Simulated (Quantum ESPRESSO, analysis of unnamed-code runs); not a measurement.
Records of electronic-structure calculations.

## Vibrations at O_N in GaN (F-43m) from displaced atoms (Quantum ESPRESSO)

The cell holds 54 atoms: 27 Ga, 26 N and 1 O. Its edges and angles: a = 9.640 Å, b = 9.640 Å, c = 9.640 Å, α = 60.0°, β = 60.0°, γ = 60.0°. It derives from GaN. Nearest the centre at fractional (0.417, 0.417, 0.417): O28 at 0.01 Å, Ga33 at 2.04 Å, Ga29 at 2.05 Å, Ga45 at 2.05 Å, Ga27 at 2.05 Å, N16 at 3.20 Å, N34 at 3.20 Å, N30 at 3.20 Å.

```
method               : Quantum ESPRESSO plane-wave DFT, PBE, GBRV 1.5 PBE potentials; relaxation of all atoms of a defect supercell at fixed charge in a uniform background (and 2 further levels or steps)
program              : Quantum ESPRESSO 7.5 and analysis of the unnamed code runs 0.2.0
settings of one run  : cutoff 612.256 eV, 333 bands, valence N: 5.0, O: 6.0, Ga: 19.0 e, potential kinds N: us, O: us, Ga: us
cost                 : 31 runs, 71 min in all on 4 MPI ranks of Arm Neoverse V1, shared host (the runs of this entry)
notes                : Limits: harmonic modes at zero temperature, one cell at the zone centre, and PBE’s own bond lengths, which move frequencies by a few per cent; hydrogen in a bridge or a short hydrogen bond is strongly anharmonic, and modes on the outer displaced atoms depend on the cut.
atoms displaced      : 5
highest modes        : 392 (3 modes), 276 (2 modes), 275 (3 modes), 266 cm⁻¹
highest mode lies on : O28, share 0.93
```

The highest mode lies at 392 cm⁻¹, with a share of 0.93 on O28. In the relaxed cell the nearest neighbours of O28 are Ga45 at 2.05 Å, Ga27 at 2.05 Å and Ga29 at 2.05 Å.

[Logs are printed without paths, hosts, clocks, repeated set-up lines and the standing remarks that a program may print on its own settings, such as how far it seeks lower states.]

[Hosts, paths, dates, database ids (printed as entryN), source tags and the programs' standing remarks are cut or masked in the printed files.]
